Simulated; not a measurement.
# MgS/KF: band offsets and transmission through a thin layer

Is the second crystal in MgS/KF a barrier for electrons, for holes, or both? The lead is MgS rock salt(001) and the layer set into it KF rock salt(001), on a common net of side 3.765 Å (+1.8 % and -1.8 % against typed lattice constants near PBE's). Layer spacings come from each crystal relaxed along the normal on that net, and the joins take the mean spacing. The first steps treat the bulk crystals alone. PBEsol has lattice constants of its own, so the true strain differs.

Main program and level: unnamed code; PBEsol DFT, plane waves, PAW files, in the first sound run; inputs show where later runs differ.

## Step 1: Starting point

Symmetry: I4/mmm, No. 139, tetragonal system. Conventional cell: a = 3.765 Å, b = 3.765 Å, c = 5.487 Å, α = 90.00°, β = 90.00°, γ = 90.00°. Nearest to F lie 6 K at 2.66 to 2.74 Å. Nearest to K lie 6 F at 2.66 to 2.74 Å. Farther neighbours and most contacts between anions are not listed.

## Step 2: Relaxing along the normal, strain -0.0176, crystal KF rock salt(001)

The crystal is held to the common net and relaxed along the normal.

input.yaml

```yaml
crystal:
  lattice:
    - [3.765, 0.0, 0.0]
    - [0.0, 3.765, 0.0]
    - [0.0, 0.0, 5.4868401564]
  atoms:
    - { symbol: F, position: [0.0, 0.0, 0.0] }
    - { symbol: K, position: [0.5, 0.5, 0.0] }
    - { symbol: F, position: [0.5, 0.5, 0.5] }
    - { symbol: K, position: [0.0, 0.0, 0.5] }
kpoints:
  mp_grid: { grid: [6, 6, 4] }
scf:
  occupations: { method: fixed }
  max_iter: 120
hamiltonian:
  xc: pbesol
output: {}
relax:
  f_tol: 0.01
  max_steps: 40
  cell: { fix: [a, b, angles] }
```

Command:

```sh
dft run input.yaml --threads 4 --pin off --max-ram 10240MiB --backend cpu --events-out ev --progress --plain --runs-dir out
```

Numbers of over 12 decimals in the logs are rounded to 6 here.

What it wrote:

```text
Engine: dft, aarch64-unknown-linux-gnu
Pseudopotentials: kind: paw
Pseudopotential: F, paw, valence charge 7, recommended cutoff 420 eV (normal), F.paw
Pseudopotential: K, paw, valence charge 9, recommended cutoff 420 eV (normal), K.paw
Functional definition: PBEsol
  exchange = pbesol_x
  correlation = pbesol_c
Crystal: 4 atoms, lattice volume = 77.777 Å³
Basis set: ecut = 420 eV, 1507 PW (Γ), exchange–correlation on 54×54×80 points (8 copies of the dense FFT grid, shifted against one another)
Bands: 20, of which v1, the nominal top of the filled ones, is band 16 counted from 1 (15 counted from 0)
Symmetry: 32 space group operations
Space group: I4/mmm (ITA 139), of the structure as read, at distance tolerance 4.3e-5 Å
k-points: 30 of 144
Non-local potential: F, projectors of the file, l = 0: 2, l = 1: 2, l = 2: 1
Non-local potential: K, projectors of the file, l = 0: 3, l = 1: 2, l = 2: 2
PAW form: soft (Blöchl's): semilocal exchange-correlation on the pseudo side does not see the compensation charge
PAW frozen core: F, regenerated for the run's functional, and the local potential with it (the file was generated under x = pbe(κ = 0.804, μ = 0.219515), c = pbe(β = 0.066725))
PAW frozen core: K, regenerated for the run's functional, and the local potential with it (the file was generated under x = pbe(κ = 0.804, μ = 0.219515), c = pbe(β = 0.066725))
PAW one-centre angular grid: F, 110 points (default); XC on 64 Gauss nodes
PAW one-centre angular grid: K, 110 points (default); XC on 64 Gauss nodes
Initial density: superposition of atomic densities (neutral atoms: chi_scale 0, normalization atom), corrected by the library's trained network
Initial wavefunctions: pseudopotential atomic-orbital guess
Functional: x = pbesol(κ = 0.804, μ = 0.123457), c = pbesol(β = 0.046)
SCF iter   1: F=—  HF=-4638.209418 eV  |F-HF|=—  |Δ(HF+E_count)|=         —  Δρ=1.02e-2  dr2=5.34e-2  ethr=1.77e-3  ⟨swp⟩=4.5  Hψ=2549  notcnv=0  defer=45
preconditioner: auto → none  [insulator: Δε(μ)=5.774 eV  Ē_g=15.948 eV  n_scr=16 (ndim 8)  ℏωp=22.3 eV  f_vac=0.135  ε∞_Penn≈3.0]
SCF iter   2: F=—  HF=-4638.198579 eV  |F-HF|=—  |Δ(HF+E_count)|=   1.08e-2  Δρ=6.21e-3  dr2=1.83e-2  ethr=1.67e-4  ⟨swp⟩=2.0  Hψ=1327  notcnv=0  defer=55
SCF iter   3: F=—  HF=-4638.193443 eV  |F-HF|=—  |Δ(HF+E_count)|=   5.14e-3  Δρ=7.02e-4  dr2=1.89e-4  ethr=5.72e-5  ⟨swp⟩=2.0  Hψ=1038  notcnv=0  defer=54
SCF iter   4: F=—  HF=-4638.193483 eV  |F-HF|=—  |Δ(HF+E_count)|=   3.95e-5  Δρ=2.02e-4  dr2=8.81e-6  ethr=5.91e-7  ⟨swp⟩=2.0  Hψ=1020  notcnv=0  defer=58
SCF iter   5: F=—  HF=-4638.193417 eV  |F-HF|=—  |Δ(HF+E_count)|=   6.61e-5  Δρ=9.92e-6  dr2=2.96e-8  ethr=2.75e-8  ⟨swp⟩=2.0  Hψ=1142  notcnv=0  defer=49
SCF iter   6: F=-4638.193417 eV  HF=-4638.193417 eV  |F-HF|=2.06e-8  |Δ(HF+E_count)|=   2.57e-7  Δρ=2.51e-6  dr2=2.28e-9  ethr=9.25e-11  ⟨swp⟩=1.3  Hψ=1811  notcnv=0
SCF 1 converged in 6 iterations: F = -4638.193417 eV  dr2 = 2.28e-9
  greatest PAW one-centre occupation: 0.987 electrons in one spin orbital (limit 2), on the K atom at site 3 (counted from 0), in its partial waves of l = 0
relax step   1: F+E_penalty+E_count = -4638.19341711 eV  Δ(F+E_penalty+E_count) = +0.000e0 eV  max|allowed force component| = 1.138e-29 eV/Å  Δτ_max = 0.0000 Å  P = -1.138 GPa  Ω = 77.777 Å³  fix = [a, b, alpha, beta, gamma]  reactions: a -0.737, b -0.737 GPa  (6 SCF iters, dr2 threshold 1.00e-7 eV, accepted)
Crystal: 4 atoms, lattice volume = 75.744 Å³
Basis set: ecut = 420 eV, 1465 PW (Γ), exchange–correlation on 54×54×80 points (8 copies of the dense FFT grid, shifted against one another)
Initial density: handed on by an earlier stage of this run
Initial wavefunctions: those handed on with the density
iter 1 solved again at ethr=1.73e-5 eV; its pass at ethr=3.10e-3 eV (dr2=5.55e-3 eV) is discarded
SCF iter   1: F=—  HF=-4638.214683 eV  |F-HF|=—  |Δ(HF+E_count)|=         —  Δρ=2.60e-3  dr2=5.66e-3  ethr=1.73e-5  ⟨swp⟩=1.4  Hψ=3098  notcnv=0  defer=25
automatic band count: iteration 1 solves 19 bands in place of 20: the levels show a gap, and the empty bands left out lie too high to hold charge; the band table lists the bands solved (type scf.n_extra_bands for more)
preconditioner: auto → Resta (q_TF=auto, 2.363 Å⁻¹)  ε∞=3.0  [insulator: Δε(μ)=5.998 eV  Ē_g=15.841 eV  n_scr=20 (ndim 8)  ℏωp=22.6 eV  f_vac=0.114  ε∞_Penn≈3.0]
SCF iter   2: F=—  HF=-4638.213251 eV  |F-HF|=—  |Δ(HF+E_count)|=   1.43e-3  Δρ=1.49e-3  dr2=7.58e-4  ethr=1.73e-5  ⟨swp⟩=2.0  Hψ=964  notcnv=0  defer=29
SCF iter   3: F=—  HF=-4638.213094 eV  |F-HF|=—  |Δ(HF+E_count)|=   1.57e-4  Δρ=5.61e-4  dr2=2.29e-4  ethr=2.37e-6  ⟨swp⟩=2.0  Hψ=795  notcnv=0  defer=16
SCF iter   4: F=—  HF=-4638.213029 eV  |F-HF|=—  |Δ(HF+E_count)|=   6.47e-5  Δρ=2.26e-4  dr2=3.50e-5  ethr=7.17e-7  ⟨swp⟩=2.7  Hψ=897  notcnv=0  defer=14
SCF iter   5: F=—  HF=-4638.213030 eV  |F-HF|=—  |Δ(HF+E_count)|=   1.23e-6  Δρ=4.37e-5  dr2=1.43e-6  ethr=1.10e-7  ⟨swp⟩=2.6  Hψ=1028  notcnv=0  defer=29
SCF iter   6: F=-4638.213031 eV  HF=-4638.213031 eV  |F-HF|=4.22e-8  |Δ(HF+E_count)|=   1.15e-6  Δρ=5.06e-6  dr2=1.95e-8  ethr=1.25e-9  ⟨swp⟩=4.0  Hψ=2002  notcnv=0
SCF 2 converged in 6 iterations: F = -4638.213031 eV  dr2 = 1.95e-8
relax step   2: F+E_penalty+E_count = -4638.21303125 eV  Δ(F+E_penalty+E_count) = -1.961e-2 eV  max|allowed force component| = 6.490e-30 eV/Å  Δτ_max = 0.0000 Å  P = -0.347 GPa  Ω = 75.744 Å³  energy of the carried Pulay correction = +4.232e-3 eV  fix = [a, b, alpha, beta, gamma]  reactions: a -0.320, b -0.320 GPa  (6 SCF iters, dr2 threshold 4.00e-7 eV, accepted)
Crystal: 4 atoms, lattice volume = 75.213 Å³
iter 1 solved again at ethr=1.22e-6 eV; its pass at ethr=3.10e-3 eV (dr2=3.90e-4 eV) is discarded
SCF iter   1: F=—  HF=-4638.214820 eV  |F-HF|=—  |Δ(HF+E_count)|=         —  Δρ=6.66e-4  dr2=3.74e-4  ethr=1.22e-6  ⟨swp⟩=1.4  Hψ=2933  notcnv=0  defer=28
automatic band count: iteration 1 solves 19 bands in place of 20: the levels show a gap, and the empty bands left out lie too high to hold charge; the band table lists the bands solved (type scf.n_extra_bands for more)
preconditioner: auto → Resta (q_TF=auto, 2.366 Å⁻¹)  ε∞=3.0  [insulator: Δε(μ)=6.094 eV  Ē_g=15.889 eV  n_scr=18 (ndim 8)  ℏωp=22.7 eV  f_vac=0.115  ε∞_Penn≈3.0]
SCF iter   2: F=—  HF=-4638.214693 eV  |F-HF|=—  |Δ(HF+E_count)|=   1.27e-4  Δρ=3.89e-4  dr2=5.33e-5  ethr=1.17e-6  ⟨swp⟩=2.0  Hψ=939  notcnv=0  defer=28
SCF iter   3: F=—  HF=-4638.214682 eV  |F-HF|=—  |Δ(HF+E_count)|=   1.05e-5  Δρ=1.46e-4  dr2=1.61e-5  ethr=1.67e-7  ⟨swp⟩=2.0  Hψ=757  notcnv=0  defer=28
SCF iter   4: F=—  HF=-4638.214681 eV  |F-HF|=—  |Δ(HF+E_count)|=   1.41e-6  Δρ=2.81e-5  dr2=6.20e-7  ethr=5.02e-8  ⟨swp⟩=2.8  Hψ=1066  notcnv=0  defer=29
SCF iter   5: F=-4638.214681 eV  HF=-4638.214681 eV  |F-HF|=4.99e-8  |Δ(HF+E_count)|=   5.90e-7  Δρ=5.90e-6  dr2=2.74e-8  ethr=1.25e-9  ⟨swp⟩=4.0  Hψ=1943  notcnv=0
SCF 3 converged in 5 iterations: F = -4638.214681 eV  dr2 = 2.74e-8
relax step   3: F+E_penalty+E_count = -4638.21468141 eV  Δ(F+E_penalty+E_count) = -1.650e-3 eV  max|allowed force component| = 6.748e-30 eV/Å  Δτ_max = 0.0000 Å  P = -0.107 GPa  Ω = 75.213 Å³  energy of the carried Pulay correction = +5.356e-3 eV  fix = [a, b, alpha, beta, gamma]  reactions: a -0.206, b -0.206 GPa  (5 SCF iters, dr2 threshold 4.00e-7 eV, accepted)
[...]
relax step   4: F+E_penalty+E_count = -4638.21451595 eV  Δ(F+E_penalty+E_count) = +1.655e-4 eV  max|allowed force component| = 3.584e-29 eV/Å  Δτ_max = 0.0000 Å  P = -0.149 GPa  Ω = 75.304 Å³  energy of the carried Pulay correction = +5.164e-3 eV  fix = [a, b, alpha, beta, gamma]  reactions: a -0.225, b -0.225 GPa  (4 SCF iters, dr2 threshold 2.08e-8 eV, accepted)
[...]
relax step   5: F+E_penalty+E_count = -4638.21093301 eV  Δ(F+E_penalty+E_count) = +3.583e-3 eV  max|allowed force component| = 3.365e-29 eV/Å  Δτ_max = 0.0000 Å  P = -0.258 GPa  Ω = 75.304 Å³  fix = [a, b, alpha, beta, gamma]  reactions: a -0.298, b -0.298 GPa  stress off target by 1.78e-1 GPa on what of the cell is left free  SCF on the basis re-selected at this cell (its energy is not comparable with the rows above)  (5 SCF iters)
[...]
relax step   6: F+E_penalty+E_count = -4638.21142496 eV  Δ(F+E_penalty+E_count) = -4.920e-4 eV  max|allowed force component| = 6.607e-30 eV/Å  Δτ_max = 0.0000 Å  P = -0.171 GPa  Ω = 75.119 Å³  energy of the carried Pulay correction = +3.926e-4 eV  fix = [a, b, alpha, beta, gamma]  reactions: a -0.260, b -0.260 GPa  (5 SCF iters, dr2 threshold 7.92e-8 eV, accepted)
iter 1 solved again at ethr=5.18e-8 eV; its pass at ethr=3.10e-3 eV (dr2=1.66e-5 eV) is discarded
SCF iter   1: F=—  HF=-4638.211178 eV  |F-HF|=—  |Δ(HF+E_count)|=         —  Δρ=2.49e-5  dr2=1.16e-7  ethr=5.18e-8  ⟨swp⟩=3.1  Hψ=4198  notcnv=0  defer=56
preconditioner: auto → Resta (q_TF=auto, 2.367 Å⁻¹)  ε∞=3.0  [insulator: Δε(μ)=6.120 eV  Ē_g=16.144 eV  n_scr=18 (ndim 8)  ℏωp=22.7 eV  f_vac=0.113  ε∞_Penn≈3.0]
SCF iter   2: F=—  HF=-4638.211102 eV  |F-HF|=—  |Δ(HF+E_count)|=   7.61e-5  Δρ=1.38e-5  dr2=8.11e-8  ethr=3.62e-10  ⟨swp⟩=2.0  Hψ=1080  notcnv=0  defer=38
SCF iter   3: F=—  HF=-4638.211102 eV  |F-HF|=—  |Δ(HF+E_count)|=   6.25e-9  Δρ=7.14e-6  dr2=1.28e-8  ethr=2.53e-10  ⟨swp⟩=2.0  Hψ=768  notcnv=0  defer=38
SCF iter   4: F=—  HF=-4638.211102 eV  |F-HF|=—  |Δ(HF+E_count)|=   1.13e-8  Δρ=1.80e-6  dr2=1.32e-9  ethr=3.99e-11  ⟨swp⟩=2.2  Hψ=977  notcnv=0  defer=39
SCF iter   5: F=—  HF=-4638.211102 eV  |F-HF|=—  |Δ(HF+E_count)|=  4.21e-10  Δρ=9.69e-7  dr2=3.66e-10  ethr=4.13e-12  ⟨swp⟩=2.1  Hψ=1047  notcnv=0  defer=39
SCF iter   6: F=-4638.211102 eV  HF=-4638.211102 eV  |F-HF|=2.91e-11  |Δ(HF+E_count)|=  2.86e-10  Δρ=2.31e-7  dr2=1.84e-11  ethr=1.00e-12  ⟨swp⟩=2.0  Hψ=2160  notcnv=0
SCF 7 converged in 6 iterations: F = -4638.211102 eV  dr2 = 1.84e-11
relax step   7: F+E_penalty+E_count = -4638.21110165 eV  Δ(F+E_penalty+E_count) = +3.233e-4 eV  max|allowed force component| = 6.064e-30 eV/Å  Δτ_max = 0.0000 Å  P = -0.177 GPa  Ω = 75.119 Å³  fix = [a, b, alpha, beta, gamma]  reactions: a -0.262, b -0.262 GPa  stress off target by 7.61e-3 GPa on what of the cell is left free  SCF on the basis re-selected at this cell (its energy is not comparable with the rows above)  (6 SCF iters)
basis re-selected at this cell: Δ(F+E_penalty+E_count) = +3.233e-4 eV, ΔP = -0.006 GPa vs the last step (what re-selecting the basis moved, of the pressure what is left beyond the Pulay correction that the steps carried, after the strain that the cell walked since its last selection, with what the two solves' SCF thresholds leave and, on support functions, any second-order correction that the steps lacked; it is no m [...]
SCF converged after 6 iterations
Free energy (F): -4638.211102 eV
Harris-Foulkes:  -4638.211102 eV  (|F-HF|=2.91e-11)
Internal energy: -4638.211102 eV  (E = F + TS)
E sigma→0 (E₀):  -4638.211102 eV
Fermi energy:    1.469476 eV
--- Per-component energies (eV) ---
  E_band       = -247.267305
  E_kinetic    = 922.448333
  E_local      = -2202.935409  (includes V_loc(G=0)·N_el)
  E_nonlocal   = 174.459304
  E_hartree    = 790.891003
  E_xc         = -426.500173
  E_vxc        = -533.131917  (∫ρ·V_xc dr)
  E_paw        = -1910.508946  (= ΣΔE_a)
  E_vpaw       = -189.893711  (= ΣTr[D̂ρ^β])
  E_aug_tail   = 0.004081  (compensation charges beyond the density's cutoff)
  E_ewald      = -1986.369950
  E_core_change = 0.300656  (= ΣΔE_core)
  E_smearing   = -0.000000  (= −TS)
  E_closure    = 0.000000  (closes the sum)
  Σ components = -4638.211102   (vs F -4638.211102, Δ=0.00e0)
--- Forces (eV/Å), atoms counted from 1 ---
  atom   1  F      0.00000000     0.00000000     0.00000000
  atom   2  K      0.00000000     0.00000000     0.00000000
  atom   3  F      0.00000000     0.00000000     0.00000000
  atom   4  K     -0.00000000     0.00000000     0.00000000
  max |Σ_I F_I| component: 2.56e-29 eV/Å
--- Stress (GPa, compression-positive) ---
       -0.262318       0.000000       0.000000
        0.000000      -0.262318       0.000000
        0.000000       0.000000      -0.007605
  P = ⅓ Tr σ = -0.1774 GPa (-1.774 kbar)
--- Relaxed structure (5 steps of the walk, 5 accepted, 2 SCFs on fresh bases) ---
  F+E_penalty+E_count = -4638.21110165 eV   max|allowed force component| = 6.064e-30 eV/Å   (the final SCF, on the basis selected at the relaxed cell)
  cell:  # Å, volume = 75.1188 Å³
    - [3.765, 0, 0.0]
    - [0, 3.765, 0.0]
    - [0.0, 0.0, 5.299302]
  atoms:
    - { symbol: F, position: [0, 0, 0] }
    - { symbol: K, position: [0.5, 0.5, 0] }
    - { symbol: F, position: [0.5, 0.5, 0.5] }
    - { symbol: K, position: [0, 0, 0.5] }
```

Run time: 3.3 s. Hardware: 4 threads of Arm Neoverse V2, shared host; peak memory 0.37 GiB.

Step by step:

| step | energy less that of the first step (eV) | largest force component (eV/Å) | pressure (GPa) | volume (Å³) |
| --- | --- | --- | --- | --- |
| 1 | 0.0000 | 0.0000 | -1.14 | 77.78 |
| 2 | -0.0196 | 0.0000 | -0.35 | 75.74 |
| 3 | -0.0213 | 0.0000 | -0.11 | 75.21 |
| 4 | -0.0211 | 0.0000 | -0.15 | 75.30 |
| 5* | -0.0175 | 0.0000 | -0.26 | 75.30 |
| 6 | -0.0180 | 0.0000 | -0.17 | 75.12 |
| 7* | -0.0177 | 0.0000 | -0.18 | 75.12 |

Relaxation steps marked * repeat the geometry before them on a plane-wave basis chosen anew for their cell, so energy and pressure can jump there.

Forces are held to the 32 operations that the run works with; a distortion that breaks them can't arise in this run.

| conventional cell, symmetrised | before | after | change |
| --- | --- | --- | --- |
| a (Å) | 3.765 | 3.765 | +0.0 % |
| b (Å) | 3.765 | 3.765 | +0.0 % |
| c (Å) | 5.487 | 5.299 | -3.4 % |
| volume (Å³/atom) | 19.44 | 18.78 | -3.4 % |

Final coordinates:

```cif
data_structure
_symmetry_space_group_name_H-M 'P 1'
_symmetry_Int_Tables_number 1
_cell_length_a 3.7650
_cell_length_b 3.7650
_cell_length_c 5.2993
_cell_angle_alpha 90.000
_cell_angle_beta 90.000
_cell_angle_gamma 90.000
_cell_volume 75.12
loop_
_atom_site_label
_atom_site_type_symbol
_atom_site_fract_x
_atom_site_fract_y
_atom_site_fract_z
_atom_site_occupancy
F1 F 0.00000 0.00000 0.00000 1
K2 K 0.50000 0.50000 0.00000 1
F3 F 0.50000 0.50000 0.50000 1
K4 K 0.00000 0.00000 0.50000 1
```

Numbers from this step:

```
free energy  : -4638.2111 eV
Fermi energy : 1.469 eV
pressure     : -0.1774 GPa
```

## Step 3: The bulk crystal and its band edges, strain -0.0176, crystal KF rock salt(001)

The band edges of this cell are searched, off the mesh as well.

input.yaml

```yaml
crystal:
  lattice:
    - [3.765, 0.0, 0.0]
    - [0.0, 3.765, 0.0]
    - [0.0, 0.0, 5.2993016755]
  atoms:
    - { symbol: F, position: [0.0, 0.0, 0.0] }
    - { symbol: K, position: [0.5, 0.5, 0.0] }
    - { symbol: F, position: [0.5, 0.5, 0.5] }
    - { symbol: K, position: [0.0, 0.0, 0.5] }
kpoints:
  mp_grid: { grid: [6, 6, 6] }
  band_path: { path: [VBM, CBM], npoints: 24 }
scf:
  occupations: { method: fixed }
  max_iter: 120
hamiltonian:
  xc: pbesol
output:
  eigenvalues: true
checkpoint:
  write: KF.run
  compress: false
  write_wavefunctions: false
```

What it wrote:

```text
[...]
Crystal: 4 atoms, lattice volume = 75.119 Å³
Basis set: ecut = 420 eV, 1465 PW (Γ)
Bands: 20, of which v1, the nominal top of the filled ones, is band 16 counted from 1 (15 counted from 0)
Symmetry: 32 space group operations
[...]
k-points: 40 of 216
[...]
SCF iter   1: F=—  HF=-4638.227874 eV  |F-HF|=—  |Δ(HF+E_count)|=         —  Δρ=1.06e-2  dr2=5.57e-2  ethr=1.77e-3  ⟨swp⟩=4.5  Hψ=3370  notcnv=0  defer=63
[...]
SCF iter   6: F=-4638.211120 eV  HF=-4638.211120 eV  |F-HF|=2.07e-8  |Δ(HF+E_count)|=   2.38e-6  Δρ=3.96e-6  dr2=6.22e-9  ethr=3.13e-10  ⟨swp⟩=5.8  Hψ=3232  notcnv=0
SCF 1 converged in 6 iterations: F = -4638.211120 eV  dr2 = 6.22e-9
[...]
NSCF: frozen V_eff on 40 k-points
[...]
SCF converged after 6 iterations
Free energy (F): -4638.211120 eV
[...]
Internal energy: -4638.211120 eV  (E = F + TS)
E sigma→0 (E₀):  -4638.211120 eV
Fermi energy:    1.469041 eV
[...]
--- Band table (eV; the first three rows and the last of 40) ---
  k-point 0: bands = [... 12 lower, 1.4091, 1.4618, 1.4618, 1.4690, 7.5891, 9.5773, 11.7976, 12.1300]
  k-point 1: bands = [... 12 lower, 1.4075, 1.4075, 1.4525, 1.4525, 7.8511, 9.6941, 11.3395, 11.8750]
  k-point 2: bands = [... 12 lower, 1.4070, 1.4070, 1.4320, 1.4320, 8.5224, 10.0366, 10.4084, 11.2436]
  k-point 39: bands = [... 12 lower, 1.3011, 1.3011, 1.3011, 1.3011, 11.1633, 11.1633, 11.1633, 11.1633]
```

Wall time 1.9 s (4 threads); peak memory 0.35 GiB; 6.8 s of CPU time.

This step gave:

```
gap on the k-mesh   : 6.120 eV
gap on path         : 6.120 eV, by band count; negative where bands overlap
edge places on path : 0, 0 1/A along the path
```

Levels at VBM (eV): -0.20, -0.06, -0.06, -0.01, -0.01, 0.00, 6.12.

The searched edges give 6.12 eV, as on the mesh.

(Part 1 of 5 ends here.)

[Logs are printed without paths, hosts, clocks, repeated set-up lines and the standing remarks that a program may print on its own settings, such as how far it seeks lower states.]

[Hosts, paths, dates, database ids (printed as entryN), source tags and the programs' standing remarks are cut or masked in the printed files.]
